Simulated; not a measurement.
## linear Sn chain: one bond drawn out

Wanted: the passage from contact to tunnelling in a linear Sn chain.

Main program and level: unnamed code; DFT PBE, plane waves, PAW; relaxation of a chain's period, in the first sound run; inputs show where later runs differ.

### Step 1. The structure

The cell holds 1 atom: 1 Sn. Its edges and angles: a = 7.500 Å, b = 7.500 Å, c = 2.585 Å, α = 90.0°, β = 90.0°, γ = 90.0°. Vacuum lies along a and b. The structure's axis is c.

### Step 2. Relaxing the period

Band widths follow the bond lengths, so the chain is relaxed first. The atoms and the third cell vector are free; the box across stays fixed as vacuum. Moments are seeded so that a magnetic state can form if it lies lower. A Fermi-Dirac smearing is set since the result may be a metal. The pressure printed is a third of the stress's trace over the whole box, vacuum included; only the stress along the axis is relaxed.

File input.yaml:

```yaml
crystal:
  lattice:
    - [7.5, 0.0, 0.0]
    - [0.0, 7.5, 0.0]
    - [0.0, 0.0, 2.5854]
  atoms:
    - { symbol: Sn, position: [0.5, 0.5, 0.0], spin: 0.5 }
magnetization:
  spin_polarized: true
kpoints:
  mp_grid: { grid: [1, 1, 31] }
scf:
  occupations: { method: fermi_dirac, width: 0.05 }
hamiltonian:
  xc: pbe
relax:
  cell: { fix: [a, b, alpha, beta, gamma] }
  max_steps: 60
```

Started as:

```
> dft run input.yaml --threads 4 --pin off --max-ram 8192MiB --backend cpu --events-out ev --progress --plain --runs-dir out
```

Numbers of over 12 decimals in the logs are rounded to 6 here.

Log:

```text
Engine: dft, aarch64-unknown-linux-gnu
Pseudopotentials: kind: paw
Pseudopotential: Sn, paw, valence charge 14, recommended cutoff 420 eV (normal), Sn.paw
Functional definition: PBE
  parameter kappa = 0.804
  parameter beta = 0.066725
  exchange = pbe_x(kappa = kappa, mu = beta*pi^2/3)
  correlation = pbe_c(beta = beta)
Crystal: 1 atoms, lattice volume = 145.429 Å³
Basis set: ecut = 420 eV, 2857 PW (Γ), exchange–correlation on 108×108×36 points (8 copies of the dense FFT grid, shifted against one another)
Bands: 12, of which v1, the nominal top of the filled ones, is band 7 counted from 1 (6 counted from 0)
Symmetry: 16 space group operations
Space group: P4/mmm (ITA 123), of the structure as read, at distance tolerance 5.3e-5 Å
Magnetic group: BNS 123.339 (UNI 999), of the structure as read, at distance tolerance 5.3e-5 Å
k-points: 16 of 31
Non-local potential: Sn, projectors of the file, l = 0: 2, l = 1: 2, l = 2: 2, l = 3: 2
PAW form: soft (Blöchl's): semilocal exchange-correlation on the pseudo side does not see the compensation charge
PAW one-centre angular grid: Sn, 590 points (default); XC on 64 Gauss nodes
Initial density: superposition of atomic densities (neutral atoms: chi_scale 0, normalization atom)
Starting moments: Σ|m| = 0.5 μB on 1 of 1 site
Initial wavefunctions: pseudopotential atomic-orbital guess
Functional: x = pbe(κ = 0.804, μ = 0.219515), c = pbe(β = 0.066725)
iter 1 solved again at ethr=1.22e-3 eV; its pass at ethr=3.10e-3 eV (dr2=1.71e-1 eV) is discarded
SCF iter   1: F=—  HF=-6022.777891 eV  |F-HF|=—  |Δ(HF+E_count)|=         —  Δρ=1.18e-2 (↑1.18e-2 ↓1.14e-2)  dr2=1.73e-1  dr2_m=1.57e-1  M=0.055 μB ∫|m|=0.055 μB  β_m=0.30  ethr=1.22e-3  ⟨swp⟩=1.0  Hψ=3439  notcnv=0
preconditioner: auto → none  [insulator: Δε(μ)=0.212 eV  Ē_g=8.920 eV  σ=0.050 eV  W_gap=0.52  n_scr=12 (ndim 8)  ℏωp=6.2 eV  f_vac=0.606  D(μ)=0.83/eV (n_scr^D=4)  ε∞_Penn≈1.5]
SCF iter   2: F=—  HF=-6022.749550 eV  |F-HF|=—  |Δ(HF+E_count)|=   2.83e-2  Δρ=8.21e-3 (↑8.21e-3 ↓7.99e-3)  dr2=6.13e-2  dr2_m=7.86e-2  M=0.046 μB ∫|m|=0.046 μB  β_m=0.30  ethr=1.22e-3  ⟨swp⟩=2.0  Hψ=494  notcnv=0
SCF iter   3: F=—  HF=-6022.735924 eV  |F-HF|=—  |Δ(HF+E_count)|=   1.36e-2  Δρ=5.55e-3 (↑5.35e-3 ↓5.55e-3)  dr2=1.01e-3  dr2_m=3.93e-2  M=0.038 μB ∫|m|=0.038 μB  β_m=0.30  ethr=4.38e-4  ⟨swp⟩=2.7  Hψ=659  notcnv=0
SCF iter   4: F=—  HF=-6022.739874 eV  |F-HF|=—  |Δ(HF+E_count)|=   3.95e-3  Δρ=3.93e-3 (↑3.76e-3 ↓3.93e-3)  dr2=1.52e-4  dr2_m=1.96e-2  M=0.032 μB ∫|m|=0.032 μB  β_m=0.30  ethr=7.23e-6  ⟨swp⟩=2.6  Hψ=673  notcnv=0
SCF iter   5: F=—  HF=-6022.741906 eV  |F-HF|=—  |Δ(HF+E_count)|=   2.03e-3  Δρ=2.76e-3 (↑2.68e-3 ↓2.76e-3)  dr2=1.02e-5  dr2_m=9.85e-3  M=0.026 μB ∫|m|=0.026 μB  β_m=0.30  ethr=1.09e-6  ⟨swp⟩=2.4  Hψ=603  notcnv=0
SCF iter   6: F=—  HF=-6022.742928 eV  |F-HF|=—  |Δ(HF+E_count)|=   1.02e-3  Δρ=1.92e-3 (↑1.92e-3 ↓1.92e-3)  dr2=3.32e-7  dr2_m=4.93e-3  M=0.022 μB ∫|m|=0.022 μB  β_m=0.30  ethr=7.31e-8  ⟨swp⟩=2.0  Hψ=543  notcnv=0
SCF iter   7: F=—  HF=-6022.743462 eV  |F-HF|=—  |Δ(HF+E_count)|=   5.35e-4  Δρ=1.36e-3 (↑1.36e-3 ↓1.36e-3)  dr2=6.52e-8  dr2_m=2.48e-3  M=0.018 μB ∫|m|=0.018 μB  β_m=0.30  ethr=2.37e-9  ⟨swp⟩=2.6  Hψ=660  notcnv=0
Mixer restart at iter 7: flushing history
spin-set hold released at iteration 7 (site moments contracting): the magnetisation degrees of freedom join the quasi-Newton model from the next iteration; the mixer history was flushed
SCF iter   8: F=—  HF=-6022.743747 eV  |F-HF|=—  |Δ(HF+E_count)|=   2.85e-4  Δρ=9.68e-4 (↑9.68e-4 ↓9.68e-4)  dr2=2.90e-8  dr2_m=1.25e-3  M=0.015 μB ∫|m|=0.015 μB  β_m=0.65  ethr=4.66e-10  ⟨swp⟩=2.9  Hψ=676  notcnv=0
SCF iter   9: F=—  HF=-6022.744094 eV  |F-HF|=—  |Δ(HF+E_count)|=   3.47e-4  Δρ=4.27e-5 (↑4.27e-5 ↓4.27e-5)  dr2=1.52e-9  dr2_m=2.43e-6  M=0.005 μB ∫|m|=0.005 μB  β_m=0.82  ethr=2.07e-10  ⟨swp⟩=3.5  Hψ=888  notcnv=0
SCF iter  10: F=—  HF=-6022.744107 eV  |F-HF|=—  |Δ(HF+E_count)|=   1.35e-5  Δρ=2.27e-5 (↑2.27e-5 ↓2.26e-5)  dr2=4.59e-10  dr2_m=6.86e-7  M=0.003 μB ∫|m|=0.003 μB  β_m=0.91  ethr=1.09e-11  ⟨swp⟩=5.2  Hψ=1238  notcnv=0
SCF iter  11: F=—  HF=-6022.744112 eV  |F-HF|=—  |Δ(HF+E_count)|=   4.37e-6  Δρ=1.67e-6 (↑1.56e-6 ↓1.67e-6)  dr2=3.86e-9  dr2_m=2.65e-9  M=0.000 μB ∫|m|=0.000 μB  β_m=0.94  ethr=3.28e-12  ⟨swp⟩=5.2  Hψ=1239  notcnv=0
SCF iter  12: F=—  HF=-6022.744112 eV  |F-HF|=—  |Δ(HF+E_count)|=   1.81e-8  Δρ=7.39e-7 (↑7.31e-7 ↓7.39e-7)  dr2=3.13e-9  dr2_m=6.01e-11  M=0.000 μB ∫|m|=0.000 μB  β_m=0.76  ethr=3.28e-12  ⟨swp⟩=4.0  Hψ=1014  notcnv=0
SCF iter  13: F=-6022.744112 eV  HF=-6022.744112 eV  |F-HF|=3.46e-11  |Δ(HF+E_count)|=   1.59e-9  Δρ=9.84e-8 (↑9.70e-8 ↓9.84e-8)  dr2=3.83e-13  dr2_m=1.26e-11  M=0.000 μB ∫|m|=0.000 μB  ethr=3.28e-12  ⟨swp⟩=3.0  Hψ=966  notcnv=0
WARN: the starting moments were not kept: the SCF closed with an absolute magnetisation of 4.9e-6 μB, where they sum to 0.5 μB in size (1 site). That is at most 0.1 of that sum. Measured as dr2_m measures the in/out step, that magnetisation stands 1.8e-12 eV from none, at or under the dr2_threshold of 1.0e-7 eV: it is no larger than a step whose dr2_m would equal this threshold. The system may hold no moment; this SC [...]
SCF 1 converged in 13 iterations: F = -6022.744112 eV  dr2 = 3.83e-13
  greatest PAW one-centre occupation: 0.991 electrons in one spin orbital (limit 2), on the Sn atom at site 0 (counted from 0), in its partial waves of l = 2
relax step   1: F+E_penalty+E_count = -6022.74411169 eV  Δ(F+E_penalty+E_count) = +0.000e0 eV  max|allowed force component| = 0.000e0 eV/Å  Δτ_max = 0.0000 Å  P = +1.419 GPa  Ω = 145.429 Å³  fix = [a, b, alpha, beta, gamma]  reactions: a +0.250, b +0.250 GPa  (13 SCF iters, dr2 threshold 1.00e-7 eV, accepted)
Crystal: 1 atoms, lattice volume = 152.518 Å³
Basis set: ecut = 420 eV, 3033 PW (Γ), exchange–correlation on 108×108×36 points (8 copies of the dense FFT grid, shifted against one another)
Initial density: handed on by an earlier stage of this run
Starting moments: Σ|m| = 0.5 μB on 1 of 1 site; this step starts from the density that it was given
Initial wavefunctions: those handed on with the density
iter 1 solved again at ethr=4.38e-5 eV; its pass at ethr=3.10e-3 eV (dr2=6.13e-3 eV) is discarded
SCF iter   1: F=—  HF=-6022.827629 eV  |F-HF|=—  |Δ(HF+E_count)|=         —  Δρ=8.92e-4 (↑8.09e-4 ↓8.92e-4)  dr2=6.41e-3  dr2_m=2.40e-4  M=-0.007 μB ∫|m|=0.007 μB  β_m=0.30  ethr=4.38e-5  ⟨swp⟩=1.5  Hψ=3298  notcnv=0
[...]
SCF iter   7: F=-6022.830549 eV  HF=-6022.830549 eV  |F-HF|=9.54e-10  |Δ(HF+E_count)|=   5.31e-9  Δρ=4.98e-7 (↑4.81e-7 ↓4.98e-7)  dr2=9.46e-12  dr2_m=3.35e-10  M=-0.000 μB ∫|m|=0.000 μB  β_m=0.98  ethr=6.86e-12  ⟨swp⟩=1.6  Hψ=1078  notcnv=0
iter 8 did not close the SCF: its close was put off for a magnetic moment that had not settled (scf_convergence_deferred on its scf_iter line)
SCF iter   8: F=-6022.830549 eV  HF=-6022.830549 eV  |F-HF|=1.85e-10  |Δ(HF+E_count)|=   2.80e-9  Δρ=2.16e-7 (↑2.09e-7 ↓2.16e-7)  dr2=9.17e-12  dr2_m=6.14e-11  M=-0.000 μB ∫|m|=0.000 μB  β_m=0.99  ethr=1.00e-12  ⟨swp⟩=1.0  Hψ=1128  notcnv=0
SCF iter   9: F=-6022.830549 eV  HF=-6022.830549 eV  |F-HF|=2.73e-12  |Δ(HF+E_count)|=  6.14e-10  Δρ=1.34e-8 (↑1.34e-8 ↓1.30e-8)  dr2=4.83e-13  dr2_m=8.43e-14  M=-0.000 μB ∫|m|=0.000 μB  ethr=1.00e-12  ⟨swp⟩=1.0  Hψ=1123  notcnv=0
the starting moments were not kept: the SCF closed with an absolute magnetisation of 1.9e-6 μB, where they sum to 0.5 μB in size (1 site). That is at most 0.1 of that sum. Measured as dr2_m measures the in/out step, that magnetisation stands 2.7e-13 eV from none, at or under the dr2_threshold of 1.0e-7 eV: it is no larger than a step whose dr2_m would equal this threshold.
SCF 3 converged in 9 iterations: F = -6022.830549 eV  dr2 = 4.83e-13
relax step   3: F+E_penalty+E_count = -6022.83054933 eV  Δ(F+E_penalty+E_count) = -4.706e-3 eV  max|allowed force component| = 0.000e0 eV/Å  Δτ_max = 0.0000 Å  P = +0.333 GPa  Ω = 153.895 Å³  energy of the carried Pulay correction = -5.425e-4 eV  fix = [a, b, alpha, beta, gamma]  reactions: a +0.247, b +0.247 GPa  (9 SCF iters, dr2 threshold 1.00e-7 eV, accepted)
[...]
relax step   4: F+E_penalty+E_count = -6022.82170628 eV  Δ(F+E_penalty+E_count) = +8.843e-3 eV  max|allowed force component| = 0.000e0 eV/Å  Δτ_max = 0.0000 Å  P = -0.216 GPa  Ω = 160.585 Å³  energy of the carried Pulay correction = -9.614e-4 eV  fix = [a, b, alpha, beta, gamma]  (8 SCF iters, dr2 threshold 1.00e-7 eV, rejected (line search))
[...]
relax step   5: F+E_penalty+E_count = -6022.83530192 eV  Δ(F+E_penalty+E_count) = -4.753e-3 eV  max|allowed force component| = 0.000e0 eV/Å  Δτ_max = 0.0000 Å  P = +0.228 GPa  Ω = 155.962 Å³  energy of the carried Pulay correction = -6.728e-4 eV  fix = [a, b, alpha, beta, gamma]  reactions: a +0.243, b +0.243 GPa  (9 SCF iters, accepted)
[...]
relax step   6: F+E_penalty+E_count = -6022.83574090 eV  Δ(F+E_penalty+E_count) = -4.390e-4 eV  max|allowed force component| = 0.000e0 eV/Å  Δτ_max = 0.0000 Å  P = +0.156 GPa  Ω = 156.794 Å³  energy of the carried Pulay correction = -7.251e-4 eV  fix = [a, b, alpha, beta, gamma]  reactions: a +0.242, b +0.242 GPa  (7 SCF iters, dr2 threshold 9.83e-8 eV, accepted)
Basis set: ecut = 420 eV, 3129 PW (Γ), exchange–correlation on 108×108×40 points (8 copies of the dense FFT grid, shifted against one another)
Initial wavefunctions: pseudopotential atomic-orbital guess (no wavefunctions were taken with the density)
iter 1 solved again at ethr=7.34e-7 eV; its pass at ethr=3.10e-3 eV (dr2=1.03e-4 eV) is discarded
SCF iter   1: F=—  HF=-6022.836257 eV  |F-HF|=—  |Δ(HF+E_count)|=         —  Δρ=2.37e-5 (↑2.37e-5 ↓2.37e-5)  dr2=7.69e-7  dr2_m=8.26e-12  M=-0.000 μB ∫|m|=0.000 μB  β_m=0.30  ethr=7.34e-7  ⟨swp⟩=2.8  Hψ=3652  notcnv=0
preconditioner: auto → none  [insulator: Δε(μ)=0.199 eV  Ē_g=8.155 eV  σ=0.050 eV  W_gap=0.67  n_scr=12 (ndim 8)  ℏωp=5.9 eV  f_vac=0.627  D(μ)=1.28/eV (n_scr^D=8)  ε∞_Penn≈1.5]
SCF iter   2: F=—  HF=-6022.836257 eV  |F-HF|=—  |Δ(HF+E_count)|=   3.26e-7  Δρ=1.61e-5 (↑1.61e-5 ↓1.61e-5)  dr2=3.14e-7  dr2_m=5.72e-12  M=-0.000 μB ∫|m|=0.000 μB  β_m=0.54  ethr=5.49e-9  ⟨swp⟩=2.3  Hψ=604  notcnv=0
SCF iter   3: F=—  HF=-6022.836258 eV  |F-HF|=—  |Δ(HF+E_count)|=   8.13e-7  Δρ=2.59e-6 (↑2.58e-6 ↓2.59e-6)  dr2=8.39e-9  dr2_m=1.74e-12  M=-0.000 μB ∫|m|=0.000 μB  β_m=0.65  ethr=2.24e-9  ⟨swp⟩=2.4  Hψ=612  notcnv=0
SCF iter   4: F=—  HF=-6022.836258 eV  |F-HF|=—  |Δ(HF+E_count)|=   3.02e-8  Δρ=2.12e-7 (↑2.12e-7 ↓2.10e-7)  dr2=1.17e-10  dr2_m=5.60e-13  M=-0.000 μB ∫|m|=0.000 μB  β_m=0.65  ethr=5.99e-11  ⟨swp⟩=2.0  Hψ=482  notcnv=0
SCF iter   5: F=-6022.836258 eV  HF=-6022.836258 eV  |F-HF|=9.09e-12  |Δ(HF+E_count)|=   1.25e-8  Δρ=5.33e-8 (↑5.33e-8 ↓4.98e-8)  dr2=7.17e-12  dr2_m=2.62e-13  M=-0.000 μB ∫|m|=0.000 μB  ethr=1.00e-12  ⟨swp⟩=6.3  Hψ=1522  notcnv=0
the starting moments were not kept: the SCF closed with an absolute magnetisation of 2.3e-6 μB, where they sum to 0.5 μB in size (1 site). That is at most 0.1 of that sum. Measured as dr2_m measures the in/out step, that magnetisation stands 3.4e-13 eV from none, at or under the dr2_threshold of 1.0e-11 eV: it is no larger than a step whose dr2_m would equal this threshold.
SCF 7 converged in 5 iterations: F = -6022.836258 eV  dr2 = 7.17e-12
relax step   7: F+E_penalty+E_count = -6022.83625792 eV  Δ(F+E_penalty+E_count) = -5.170e-4 eV  max|allowed force component| = 0.000e0 eV/Å  Δτ_max = 0.0000 Å  P = +0.152 GPa  Ω = 156.794 Å³  fix = [a, b, alpha, beta, gamma]  reactions: a +0.240, b +0.240 GPa  stress off target by 2.45e-2 GPa on what of the cell is left free  SCF on the basis re-selected at this cell (its energy is not comparable with the rows above)  (5 SCF iters)
basis re-selected at this cell: Δ(F+E_penalty+E_count) = -5.170e-4 eV, ΔP = -0.004 GPa vs the last step (what re-selecting the basis moved, of the pressure what is left beyond the Pulay correction that the steps carried, after the strain that the cell walked since its last selection, with what the two solves' SCF thresholds leave and, on support functions, any second-order correction that the steps lacked; it is no measure of the basis error at this ecutwfc). The dense FFT grid was sized anew with the basis: this SCF ran on 54×54×20 points, the steps before it on 54×54×18, so part of this shift can come from that change (see relax.cell in the input reference). [rest of the remark cut]
SCF converged after 5 iterations
Magnetization: -0.0000 μB (7.0000 up, 7.0000 down)
Absolute magnetization: 0.0000 μB (∫|ρ↑−ρ↓|, with the PAW one-centre terms)
Spin contamination: 0.0000 ħ² per cell (⟨S²⟩ above its minimum at these occupations)
Per-site moments (μB) at R_I (Å): [(-5.889502728154174e-7, 1.149821)]
Free energy (F): -6022.836258 eV
Harris-Foulkes:  -6022.836258 eV  (|F-HF|=9.09e-12)
Internal energy: -6022.825862 eV  (E = F + TS)
E sigma→0 (E₀):  -6022.831060 eV
Entropy (-TS):   -0.010396 eV (-10.396 meV/atom)
Fermi energy:    -1.733841 eV
--- Per-component energies (eV) ---
  E_band       = -251.262216
  E_kinetic    = 185.120001
  E_local      = -2477.335024  (includes V_loc(G=0)·N_el)
  E_nonlocal   = -32.695258
  E_hartree    = 1260.196326
  E_xc         = -381.322214
  E_vxc        = -94.078564  (∫ρ·V_xc dr)
  E_paw        = -4134.637834  (= ΣΔE_a)
  E_vpaw       = -352.666033  (= ΣTr[D̂ρ^β])
  E_aug_tail   = -0.000000  (compensation charges beyond the density's cutoff)
  E_ewald      = -442.151859
  E_smearing   = -0.010396  (= −TS)
  E_closure    = 0.000000  (closes the sum)
  Σ components = -6022.836258   (vs F -6022.836258, Δ=0.00e0)
--- Forces (eV/Å), atoms counted from 1 ---
  atom   1  Sn    -0.00000000    -0.00000000    -0.00000000
  max |Σ_I F_I| component: 4.42e-29 eV/Å
--- Stress (GPa, compression-positive) ---
        0.240371      -0.000000      -0.000000
       -0.000000       0.240371      -0.000000
       -0.000000      -0.000000      -0.024524
  P = ⅓ Tr σ = 0.1521 GPa (1.521 kbar)
--- Relaxed structure (6 steps of the walk, 5 accepted, 1 SCFs on fresh bases) ---
  F+E_penalty+E_count = -6022.83625792 eV   max|allowed force component| = 0.000e0 eV/Å   (the final SCF, on the basis selected at the relaxed cell)
  cell:  # Å, volume = 156.7938 Å³
    - [7.5, 0.0, 0.0]
    - [0.0, 7.5, 0.0]
    - [0.0, 0.0, 2.787445]
  atoms:
    - { symbol: Sn, position: [0.5, 0.5, 0.0] }
```

It took 9.2 s on 4 threads of Arm Neoverse V1, shared host; peak memory 0.4 GiB.

Step by step:

| step | energy less that of the first step (eV) | largest force component (eV/Å) | pressure (GPa) | volume (Å³) |
| --- | --- | --- | --- | --- |
| 1 | 0.0000 | 0.0000 | 1.42 | 145.43 |
| 2 | -0.0817 | 0.0000 | 0.37 | 152.52 |
| 3 | -0.0864 | 0.0000 | 0.33 | 153.89 |
| 4 | -0.0776 | 0.0000 | -0.22 | 160.58 |
| 5 | -0.0912 | 0.0000 | 0.23 | 155.96 |
| 6 | -0.0916 | 0.0000 | 0.16 | 156.79 |
| 7* | -0.0921 | 0.0000 | 0.15 | 156.79 |

Relaxation steps marked * repeat the geometry before them on a plane-wave basis chosen anew for their cell, so energy and pressure can jump there. Relaxation step 4 was tried and not accepted.

| cell as run | before | after | change |
| --- | --- | --- | --- |
| c (Å) | 2.585 | 2.787 | +7.8 % |

The relaxed structure:

```
Sn
1.0
     7.50000    0.00000    0.00000
     0.00000    7.50000    0.00000
     0.00000    0.00000    2.78744
Sn
1
Direct
  0.50000 0.50000 0.00000
```

This step gave:

* energy at zero smearing: -6022.8311 eV
* cell length along the wire: 2.787 Å

The cell's length comes to 2.787 Å with no moment.

[end of part 1 of 4]

[Logs are printed without paths, hosts, clocks, repeated set-up lines and the standing remarks that a program may print on its own settings, such as how far it seeks lower states.]

[Hosts, paths, dates, database ids (printed as entryN), source tags and the programs' standing remarks are cut or masked in the printed files.]
